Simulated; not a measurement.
# What other settings do to the phonons of BN (model cell, started as rocksalt type)

Which inputs matter for the phonons of BN (model cell, started as rocksalt type), and which break the run?

Calculated with an electronic-structure code; DFT PBEsol, scalar-relativistic, plane waves, PAW; PAW set soft_1.

The structure was built from a prototype and need not be the compound's stable phase.

**1. The structure**

It takes space group Fm-3m (No. 225, cubic). Conventional cell: a = 3.482 Å, b = 3.482 Å, c = 3.482 Å, α = 90.00°, β = 90.00°, γ = 90.00°. Nearest to B lie 6 N at 1.74 Å. N has 6 B at 1.74 Å nearest. Farther neighbours and most contacts between anions are not listed.

**2. Modes at Γ**

The cell comes from relaxations at this level that are not shown. The zone centre comes first: it holds the modes that light can see, as far as symmetry allows. The response to a homogeneous field gives the Born charges and the dielectric tensor, and its change with displacement the Raman tensors.

Input file input.yaml:

```yaml
crystal:
  lattice:
    - [0.0, 1.7411762025, 1.7411762025]
    - [1.7411762025, 0.0, 1.7411762025]
    - [1.7411762025, 1.7411762025, 0.0]
  atoms:
    - { symbol: B, position: [0.0, 0.0, 0.0] }
    - { symbol: "N", position: [0.5, 0.5, 0.5] }
kpoints:
  mp_grid: { grid: [12, 12, 12] }
hamiltonian:
  xc: pbesol
  pseudopotentials: { kind: paw, paw: { folder: soft_1 }, xc_functional: pbe }
scf:
  occupations: { method: fixed }
output:
  eigenvalues: true
phonons:
  method: dfpt
  dielectric: true
  rigid_motions: translations
  raman: true
```

On the command line:

```sh
$ dft run input.yaml --threads 4 --pin off --max-ram 10240MiB --backend cpu --events-out ev --progress --plain --runs-dir out
```

Numbers of over 12 decimals in the logs are rounded to 6 here.

Log:

```text
Engine: dft, x86_64-unknown-linux-gnu
Pseudopotentials: kind: paw
Pseudopotential: B, paw, valence charge 3, recommended cutoff 420 eV (normal), soft_1/B.paw
Pseudopotential: N, paw, valence charge 5, recommended cutoff 420 eV (normal), soft_1/N.paw
Functional definition: PBEsol
  exchange = pbesol_x
  correlation = pbesol_c
Crystal: 2 atoms, lattice volume = 10.557 Å³
Basis set: ecut = 420 eV, 181 PW (Γ), exchange–correlation on 36×36×36 points (8 copies of the dense FFT grid, shifted against one another)
Bands: 8, of which v1, the nominal top of the filled ones, is band 4 counted from 1 (3 counted from 0)
Symmetry: 48 space group operations
k-points: 163 of 1728 (irreducible under 8 space group operations, time reversal used)
Non-local potential: B, projectors of the file, l = 0: 2, l = 1: 2, l = 2: 1
Non-local potential: N, projectors of the file, l = 0: 2, l = 1: 2, l = 2: 1
PAW form: soft (Blöchl's): semilocal exchange-correlation on the pseudo side does not see the compensation charge
PAW frozen core: B, regenerated for the run's functional, and the local potential with it (the file was generated under x = pbe(κ = 0.804, μ = 0.219515), c = pbe(β = 0.066725))
PAW frozen core: N, regenerated for the run's functional, and the local potential with it (the file was generated under x = pbe(κ = 0.804, μ = 0.219515), c = pbe(β = 0.066725))
PAW one-centre angular grid: B, 110 points (default); XC on 64 Gauss nodes
PAW one-centre angular grid: N, 110 points (default); XC on 64 Gauss nodes
Initial density: superposition of atomic densities (chi_scale 0.1, normalization cell, long waves kept (reshape's long-wave potential 0.00 eV rms))
Initial wavefunctions: pseudopotential atomic-orbital guess
Functional: x = pbesol(κ = 0.804, μ = 0.123457), c = pbesol(β = 0.046)
SCF iter   1: F=—  HF=-530.916108 eV  |F-HF|=—  |Δ(HF+E_count)|=         —  Δρ=1.31e-1  dr2=1.53e0  ethr=3.10e-3  ⟨swp⟩=3.7  Hψ=7429  notcnv=0  defer=300
preconditioner: auto → none  [insulator: Δε(μ)=2.543 eV  Ē_g=19.100 eV  n_scr=0 (ndim 8)  ℏωp=32.3 eV  f_vac=0.000  ε∞_Penn≈3.9]
SCF iter   2: F=—  HF=-530.507721 eV  |F-HF|=—  |Δ(HF+E_count)|=   4.08e-1  Δρ=5.52e-2  dr2=1.75e-1  ethr=3.10e-3  ⟨swp⟩=2.1  Hψ=3806  notcnv=0  defer=54
SCF iter   3: F=—  HF=-530.469616 eV  |F-HF|=—  |Δ(HF+E_count)|=   3.81e-2  Δρ=1.96e-2  dr2=1.37e-2  ethr=2.18e-3  ⟨swp⟩=2.6  Hψ=1977  notcnv=0  defer=318
SCF iter   4: F=—  HF=-530.473176 eV  |F-HF|=—  |Δ(HF+E_count)|=   3.56e-3  Δρ=1.07e-3  dr2=6.62e-5  ethr=1.71e-4  ⟨swp⟩=2.0  Hψ=1666  notcnv=0  defer=322
SCF iter   5: F=—  HF=-530.473182 eV  |F-HF|=—  |Δ(HF+E_count)|=   5.82e-6  Δρ=2.49e-4  dr2=3.17e-6  ethr=8.27e-7  ⟨swp⟩=1.8  Hψ=1619  notcnv=0  defer=104
SCF iter   6: F=—  HF=-530.473180 eV  |F-HF|=—  |Δ(HF+E_count)|=   1.43e-6  Δρ=2.70e-5  dr2=4.31e-8  ethr=3.96e-8  ⟨swp⟩=2.1  Hψ=1937  notcnv=0  defer=1
SCF iter   7: F=—  HF=-530.473181 eV  |F-HF|=—  |Δ(HF+E_count)|=   4.47e-7  Δρ=1.85e-6  dr2=1.59e-10  ethr=5.39e-10  ⟨swp⟩=1.8  Hψ=1600  notcnv=0
SCF iter   8: F=-530.473181 eV  HF=-530.473181 eV  |F-HF|=6.82e-13  |Δ(HF+E_count)|=  1.48e-12  Δρ=2.02e-7  dr2=1.42e-12  ethr=1.25e-12  ⟨swp⟩=5.7  Hψ=5756  notcnv=0
SCF 1 converged in 8 iterations: F = -530.473181 eV  dr2 = 1.42e-12
  greatest PAW one-centre occupation: 0.788 electrons in one spin orbital (limit 2), on the N atom at site 1 (counted from 0), in its partial waves of l = 0
NSCF: frozen V_eff on 35 k-points
DFPT response loops at Γ: preconditioner auto → none (the input reference at scf.mixing.eps_inf says where Resta's filter doesn't serve); β = 0.50; Broyden in place of MSR1
── the response to a field inside a basis, on 18×18×18 k-points: an SCF that follows is theirs, and a resumed run solves both again ──
Bands: 5, of which v1, the nominal top of the filled ones, is band 4 counted from 1 (3 counted from 0)
k-points: 570
Initial density: handed on by an earlier stage of this run
Initial wavefunctions: pseudopotential atomic-orbital guess (no wavefunctions were taken with the density)
Eigensolver: Dense (570 Hₖ)
SCF iter   1: F=—  HF=-530.475382 eV  |F-HF|=—  |Δ(HF+E_count)|=         —  Δρ=5.29e-4  dr2=3.61e-6  ethr=1.00e-1
preconditioner: auto → none  [insulator: Δε(μ)=1.368 eV  Ē_g=13.809 eV  n_scr=0 (ndim 8)  ℏωp=32.3 eV  f_vac=0.000  ε∞_Penn≈6.5]
SCF iter   2: F=—  HF=-530.475385 eV  |F-HF|=—  |Δ(HF+E_count)|=   2.36e-6  Δρ=2.60e-4  dr2=9.50e-7  ethr=4.51e-8
SCF iter   3: F=—  HF=-530.475386 eV  |F-HF|=—  |Δ(HF+E_count)|=   1.06e-6  Δρ=7.16e-5  dr2=3.54e-7  ethr=1.19e-8
SCF iter   4: F=—  HF=-530.475386 eV  |F-HF|=—  |Δ(HF+E_count)|=   9.17e-8  Δρ=8.29e-6  dr2=2.08e-9  ethr=4.43e-9
SCF iter   5: F=-530.475386 eV  HF=-530.475386 eV  |F-HF|=2.27e-12  |Δ(HF+E_count)|=  5.27e-10  Δρ=3.83e-7  dr2=4.37e-12  ethr=2.60e-11
SCF 1 converged in 5 iterations: F = -530.475386 eV  dr2 = 4.37e-12
  greatest PAW one-centre occupation: 0.787 electrons in one spin orbital (limit 2), on the N atom at site 1 (counted from 0), in its partial waves of l = 0
DFPT response loops at Γ: mixed as the last ones told, above
DFPT response loops at Γ: mixed as the last ones told, above
SCF converged after 8 iterations
Free energy (F): -530.473181 eV
Harris-Foulkes:  -530.473181 eV  (|F-HF|=6.82e-13)
Internal energy: -530.473181 eV  (E = F + TS)
E sigma→0 (E₀):  -530.473181 eV
Fermi energy:    14.751726 eV
--- Per-component energies (eV) ---
  E_band       = 47.283131
  E_kinetic    = 181.478388
  E_local      = -108.812233  (includes V_loc(G=0)·N_el)
  E_nonlocal   = 42.256398
  E_hartree    = 34.983919
  E_xc         = -92.366878
  E_vxc        = -114.763340  (∫ρ·V_xc dr)
  E_paw        = -198.169731  (= ΣΔE_a)
  E_vpaw       = -22.844823  (= ΣTr[D̂ρ^β])
  E_aug_tail   = 0.000912  (compensation charges beyond the density's cutoff)
  E_ewald      = -389.886764
  E_core_change = 0.042810  (= ΣΔE_core)
  E_smearing   = -0.000000  (= −TS)
  E_closure    = 0.000000  (closes the sum)
  Σ components = -530.473181   (vs F -530.473181, Δ=0.00e0)
--- Band table (eV; the first three rows and the last of 163) ---
  k-point 0: bands = ["-7.9461", "13.8130", "13.8130", "13.8130", "24.1389", "26.8412", "26.8412", "26.8412"]
  k-point 1: bands = ["-7.7487", "12.9671", "13.7961", "13.7961", "24.3449", "26.1661", "26.1661", "26.7163"]
  k-point 2: bands = ["-7.1615", "10.8646", "13.7698", "13.7698", "24.2049", "24.6128", "24.6128", "26.9083"]
  k-point 162: bands = ["0.4063", "5.0465", "5.0465", "7.6743", "21.9492", "22.5741", "29.1623", "29.1623"]
--- Phonons (Γ-DFPT): 2 representative perturbations + reference, on 163 of 1728 k-points (Σ response iterations 6) ---
  k mesh reduced under 8 symmetry operations, with k and −k counted as one. Each operation leaves every solved perturbation unchanged. A smaller set is not considered because the run solves the response to a homogeneous field
  ASR residual: 5.275e-5 → 0.000e0 eV/Å²; symmetrization residual: 2.636e-7 eV/Å²
  ASR residual per site (eV/Å²): 1.28e-5 5.28e-5
  Γ frequencies (cm⁻¹): -685.64 -685.64 -685.64 0.00 0.00 0.00
  ε∞ (high-frequency dielectric tensor):
        8.565195     0.000000     0.000000
        0.000000     8.565195    -0.000000
        0.000000    -0.000000     8.565195
  softest optical mode at Γ: -685.64 cm⁻¹; the repairs (sum rule, projections) moved no ω² at Γ by more than (1.03 cm⁻¹)²
  Born effective charges Z* (e; rows j = field, columns β = displacement):
    site 0:
         3.84124   -0.00000    0.00000
        -0.00000    3.84124   -0.00000
        -0.00000    0.00000    3.84124
    site 1:
        -3.84124    0.00000   -0.00000
         0.00000   -3.84124    0.00000
         0.00000   -0.00000   -3.84124
  Z* charge neutrality: 7.779e-4 e pre-enforcement
  solved inside a basis spanned on kpoints, on 18×18×18 k-points transformed towards the longest dipole: ε∞ is read to err by 2.3e-2, Z* by 1.3e-2 e (field_mesh: kpoints solves on kpoints); Z* is corrected for what the basis lacks
  Raman tensors (in the event stream and the table raman_tensors.tsv): an entry may err by 1.3e-4 Å², one of the second-order susceptibility by 1.8e-20 pm/V (basis, points and sum rule); their sum over the sites missed zero by 1.809e-22 Å² ahead of its enforcement
  optical modes at Γ without the LO–TO term, one row a degenerate level:
      ω (cm⁻¹)  modes    IR ((D/Å)²/amu)  static Raman (Å⁴/amu)  depolarisation
       -685.64      3           167.3801                 0.0000               —
  optical modes at Γ + LO–TO along q̂ = [1.0000, 0.0000, 0.0000]:
      ω (cm⁻¹)  modes    IR ((D/Å)²/amu)  static Raman (Å⁴/amu)  depolarisation
       -685.64      2           111.5867                 0.0000               —
        919.72      1            55.7934                 0.0000               —
  optical modes at Γ + LO–TO along q̂ = [0.0000, 1.0000, 0.0000]:
      ω (cm⁻¹)  modes    IR ((D/Å)²/amu)  static Raman (Å⁴/amu)  depolarisation
       -685.64      2           111.5867                 0.0000               —
        919.72      1            55.7934                 0.0000               —
  optical modes at Γ + LO–TO along q̂ = [0.0000, 0.0000, 1.0000]:
      ω (cm⁻¹)  modes    IR ((D/Å)²/amu)  static Raman (Å⁴/amu)  depolarisation
       -685.64      2           111.5867                 0.0000               —
        919.72      1            55.7934                 0.0000               —
```

Run time: 58 s. Hardware: 4 threads of Intel Xeon Platinum 8375C at 2.90GHz (Ice Lake), shared host; peak memory 1.2 GiB.

Numbers from this step:

* gap on the k-mesh: 1.282 eV
* volume per atom: 5.279 Å³
* sum-rule residual before enforcement: 5.28e-5 eV/Å²
* miss of the charge sum rule: 7.78e-4 e
* estimated error of the dielectric tensor: 0.02299
* estimated error of the Born charges: 0.01252 e
* point group: m-3m
* highest optical mode at the zone centre (no LO-TO term): -685.6 cm⁻¹
* lowest optical zone-centre mode: -685.6 cm⁻¹
* mean high-frequency dielectric constant: 8.565
* largest Born charge (third of the trace): 3.841 e
* top of the zone-centre spectrum with the field: 919.7 cm⁻¹

Without the LO-TO term. Patterns of degenerate modes are one choice out of their space. The modes at Γ (shares of kinetic energy by element, %) (negative means imaginary):

```
mode  frequency (cm⁻¹)  symmetry  B %  N %
   1            -685.6       T1u   56   44
   2            -685.6       T1u   56   44
   3            -685.6       T1u   56   44
   4               0.0  acoustic   44   56
   5               0.0  acoustic   44   56
   6               0.0  acoustic   44   56
```

Displacements in mode 3 (-685.6 cm⁻¹), the largest set to 1:
```
B1   0.00  0.00  1.00
N2   0.00  0.00 -0.77
```

Before it was imposed, the acoustic sum rule was missed by 5.3e-5 eV/Å² and the charge sum rule by 7.8e-4 e. Small misses are needed for a sound result but don't prove that mesh and cutoff are converged. The lowest optical mode is imaginary, 685.6i cm⁻¹, so the energy falls along it.

**3. Phonons on a q mesh**

Stability and thermal properties need the whole zone. Linear response on a 6×6×6 q mesh gives force constants as far as a supercell of that size would, and the tensors from the zone-centre run are typed in so that the long-range dipole term is interpolated apart.

input.yaml, the sections that differ from step 2:

```yaml
phonons:
  method: dfpt
  qmesh: [6, 6, 6]
  temperatures: { t_max: 1000, t_step: 50 }
  qpath:
    path:
      - [[0.0, 0.0, 0.0], [0.5, 0.0, 0.5], [0.625, 0.25, 0.625]]
      - [[0.375, 0.375, 0.75], [0.0, 0.0, 0.0], [0.5, 0.5, 0.5], [0.5, 0.25, 0.75], [0.5, 0.0, 0.5]]
    npoints: 10
  non_analytic_term:
    high_frequency_dielectric_tensor: [[8.5652, 0.0, 0.0], [0.0, 8.5652, 0.0], [0.0, 0.0, 8.5652]]
    born_effective_charges:
      - { species: B, tensor: [[3.8412, 0.0, 0.0], [0.0, 3.8412, 0.0], [0.0, 0.0, 3.8412]] }
      - { species: "N", tensor: [[-3.8412, 0.0, 0.0], [0.0, -3.8412, 0.0], [0.0, 0.0, -3.8412]] }
    source: "zone-centre run at this cell"
# crystal, kpoints, hamiltonian, scf, output: as in step 2
```

Log:

```text
[...]
Crystal: 2 atoms, lattice volume = 10.557 Å³
Basis set: ecut = 420 eV, 181 PW (Γ), exchange–correlation on 36×36×36 points (8 copies of the dense FFT grid, shifted against one another)
Bands: 8, of which v1, the nominal top of the filled ones, is band 4 counted from 1 (3 counted from 0)
Symmetry: 48 space group operations
k-points: 72 of 1728
[...]
SCF iter   1: F=—  HF=-530.916076 eV  |F-HF|=—  |Δ(HF+E_count)|=         —  Δρ=1.31e-1  dr2=1.53e0  ethr=3.10e-3  ⟨swp⟩=3.7  Hψ=3290  notcnv=0  defer=131
[...]
SCF iter   8: F=-530.473181 eV  HF=-530.473181 eV  |F-HF|=6.82e-13  |Δ(HF+E_count)|=  2.73e-12  Δρ=2.02e-7  dr2=1.43e-12  ethr=1.00e-12  ⟨swp⟩=5.7  Hψ=2552  notcnv=0
SCF 1 converged in 8 iterations: F = -530.473181 eV  dr2 = 1.43e-12
[...]
NSCF: frozen V_eff on 72 k-points
[...]
DFPT response loops at q = (0, 0, 0) (fractional): preconditioner auto → none (the input reference at scf.mixing.eps_inf says where Resta's filter doesn't serve); β = 0.50; Broyden in place of MSR1
[...]
SCF converged after 8 iterations
Free energy (F): -530.473181 eV
[...]
Internal energy: -530.473181 eV  (E = F + TS)
E sigma→0 (E₀):  -530.473181 eV
Fermi energy:    14.751726 eV
[...]
--- Band table (eV; the first three rows and the last of 72) ---
[...]
--- Phonons (Γ-DFPT): 2 representative perturbations + reference (Σ response iterations 6) ---
  ASR residual: 5.273e-5 → 0.000e0 eV/Å²; symmetrization residual: 2.945e-7 eV/Å²
  ASR residual per site (eV/Å²): 1.28e-5 5.27e-5
  Γ frequencies (cm⁻¹): -685.64 -685.64 -685.64 0.00 0.00 0.00
--- Phonons (arbitrary-q DFPT): 16 irreducible q on the 6×6×6 mesh ---
  q = [0.0000, 0.0000, 0.0000] (star 1, of the zone-centre solve; hermiticity 5.58e-8, symmetrization 7.58e-15): -685.64 -685.64 -685.64 -0.00 -0.00 -0.00
  q = [0.0000, 0.0000, 0.1667] (star 8, 2 solved perturbations on 936 of 1728 k-point pairs; hermiticity 3.71e-8, symmetrization 1.66e-12): -628.89 -628.89 205.04 205.04 464.62 981.28
[...]
q = [0.0000, 0.1667, 0.1667] (star 6, 4 solved perturbations in 1608 linear systems a pass and spin channel, the states on 510 of 1728 k-point pairs; hermiticity 1.93e-8, symmetrization 9.99e-13): -634.13 -634.13 340.01 341.83 341.83 921.14
[...]
sum rule: each row above includes the acoustic sum rule's correction from the zone centre's row sums; it moved no ω² by more than (1.01 cm⁻¹)²
  mesh force constants: q→R imaginary residual 2.24e-16; ASR residual 5.273e-5 → 0.000e0 eV/Å²; symmetrization residual 1.243e-14 eV/Å²
  interpolated dispersion: 63 rows × 6 modes
  density of states and harmonic sums: on the 30×30×30 q-mesh, interpolated from the force constants of a 6×6×6 supercell (with the dipole–dipole term of supplied tensors)
  largest difference from the sums on the solved wave vectors: F 1.36e-2 eV, S 2.23e-5 and C_V 8.50e-6 eV/K
  zero-point energy: 0.141744 eV/cell   skipped modes (ω ≤ 0): 1535, of them read as no rigid motion or as one in doubt: 1532 (2.030e0 modes/cell left out, lowest -685.64 cm⁻¹)   left out of the sums: 3.38e-1 of the cell's modes: C_V's classical limit lies that fraction below 3 k_B per atom; for a crystal, a wire or a layer, F and S can be off by more, and a phonons.interpolated_qmesh denser along its periods is the remedy for the sampling
```

Wall time 78 s (4 threads); peak memory 0.79 GiB.

Numbers from this step:

- sum-rule residual before enforcement: 5.27e-5 eV/Å²
- lowest frequency on the path: -685.6 cm⁻¹
- highest frequency on the path or at a solved wavevector: 1093 cm⁻¹
- lowest mode on the q mesh (acoustic modes at Γ apart): -685.6 cm⁻¹

Frequencies (cm⁻¹) solved at each irreducible wavevector; negative means imaginary. Frequencies by wavevector, by row:

```csv
q in reciprocal lattice units,star,mode 1,mode 2,mode 3,mode 4,mode 5,mode 6
0 0 0,1,-685.6,-685.6,-685.6,0,0,0
0 0 0.1667,8,-628.9,-628.9,205,205,464.6,981.3
0 0 0.3333,8,-474.2,-474.2,263.2,263.2,785.7,1066
0 0 -0.5,4,-275.4,-275.4,120.7,120.7,900.5,1093
0 0.1667 0.1667,6,-634.1,-634.1,340,341.8,341.8,921.1
0 0.1667 0.3333,24,-547.8,-471.6,300.3,409.1,643,948.6
0 0.1667 -0.5,24,-382.7,-122.5,234.4,350,844.8,951.5
0 0.1667 -0.3333,24,-440.4,-230.9,-61.2,499.9,800.1,968.3
0 0.1667 -0.1667,12,-585.9,-496.9,152.2,510.1,572.3,978
0 0.3333 0.3333,6,-527.4,-527.4,401.6,469.2,469.2,881.3
0 0.3333 -0.5,24,-445.6,-234.2,143.1,455.8,640.2,858.7
0 0.3333 -0.3333,12,-340,-313.1,348.9,532.6,788.3,820.5
0 -0.5 -0.5,3,-470,-470,68.4,482.2,482.2,859.9
0.1667 0.3333 -0.5,24,-475.5,-191.4,156,598.1,640.9,897.3
0.1667 0.3333 -0.3333,24,-314.4,-311.2,386.4,493.3,810.6,811.7
0.1667 -0.5 -0.3333,12,-410.1,-241.3,257.6,549.4,668.8,823.4
```

Symmetry leaves 16 wavevectors to solve. The lowest mode among them, the acoustic zeros apart, lies at Γ and is imaginary, 685.6i cm⁻¹, so the energy falls along it.

**4. Test: Raman on, field off**

The change under test: Raman on, field off. Against the base run the input also has no q mesh and a cap on SCF iterations.

This step: DFT PBEsol, scalar-relativistic, plane waves, PAW.

input.yaml, the sections that differ from step 3:

```yaml
scf:
  occupations: { method: fixed }
  max_iter: 100
phonons:
  method: dfpt
  dielectric: false
  raman: true
# crystal, kpoints, hamiltonian, output: as in step 3
```

Log:

```text
Error: invalid value for `phonons.raman`: set without dielectric: true under method: dfpt — Raman tensors are formed of the response to a field; remove raman, or set dielectric: true
```

Elapsed: 0.03 s, on 4 threads; peak memory 0.043 GiB.

The input was rejected at the start.

The program's message: “Error: invalid value for `phonons.raman`: set without dielectric: true under method: dfpt — Raman tensors are formed of the response to a field; remove raman, or set dielectric: true”

The fault put into the input: Raman tensors without the field response.

[end of part 1 of 2]

[Logs are printed without paths, hosts, clocks, repeated set-up lines and the standing remarks that a program may print on its own settings, such as how far it seeks lower states.]

[Hosts, paths, dates, database ids (printed as entryN), source tags and the programs' standing remarks are cut or masked in the printed files.]
